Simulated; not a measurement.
```cif
data_nbge2p4
_symmetry_space_group_name_H-M 'P 1'
_symmetry_Int_Tables_number 1
_cell_length_a 3.5221
_cell_length_b 3.5221
_cell_length_c 39.7611
_cell_angle_alpha 90.000
_cell_angle_beta 90.000
_cell_angle_gamma 120.000
_cell_volume 427.16
loop_
_atom_site_label
_atom_site_type_symbol
_atom_site_fract_x
_atom_site_fract_y
_atom_site_fract_z
_atom_site_occupancy
P1 P 0.00000 0.00000 0.22635 1
Ge2 Ge 0.33333 0.66667 0.25358 1
P3 P 0.33333 0.66667 0.31155 1
Nb4 Nb 0.00000 0.00000 0.34792 1
P5 P 0.33333 0.66667 0.38394 1
Ge6 Ge 0.33333 0.66667 0.44186 1
P7 P 0.00000 0.00000 0.46952 1
P8 P 0.33333 0.66667 0.53074 1
Ge9 Ge 0.66667 0.33333 0.55801 1
P10 P 0.66667 0.33333 0.61603 1
Nb11 Nb 0.33333 0.66667 0.65207 1
P12 P 0.66667 0.33333 0.68845 1
Ge13 Ge 0.66667 0.33333 0.74641 1
P14 P 0.33333 0.66667 0.77365 1
_calc_subject 'NbGe2P4 bilayer (AB) in a perpendicular field'
_calc_method 'plane-wave DFT, PBEsol-D3(BJ), built-in PAW (and 2 further levels or steps)'
_calc_program 'unnamed code'
_calc_settings_of_one_run 'cutoff 420 eV, 18×18×1 k-mesh, Fermi-Dirac occupations, smearing width 0.02585 eV, 2 layers, stack NbGe2P4 bilayer (AB), PAW set soft 2'
_calc_cost '11 runs, 15 min in all on 4 threads of Intel Xeon Platinum 8375C at 2.90GHz (Ice Lake), shared host (the runs of this entry)'
_calc_notes 'The program’s warnings: xc potential rough in thin density. There is no gap over 0.03 eV, with or without the field. The first relaxation ran with spin and lost its moment, and the later runs have none; other magnetic states were not tried. Spin-orbit coupling is left out. The outer anions sit over the metal atoms, one of several polytypes of such layers and not the lowest for every compound.'
_calc_gap_without_field 'none'
_calc_work_function_upper_face '5.63 eV'
_calc_step_between_the_vacuum_levels '0.0275 eV'
_calc_equivalent_conductor_thickness_atoms_held '23.9 Å'
_calc_equivalent_conductor_thickness_atoms_relaxed '23.9 Å'
```

[Logs are printed without paths, hosts, clocks, repeated set-up lines and the standing remarks that a program may print on its own settings, such as how far it seeks lower states.]

[Hosts, paths, dates, database ids (printed as entryN), source tags and the programs' standing remarks are cut or masked in the printed files.]

[Maps of the electrostatic potential energy from the program leave out the sawtooth potential of an applied field or a dipole correction, so their vacuum need not be flat; planar profiles and work functions include it.]
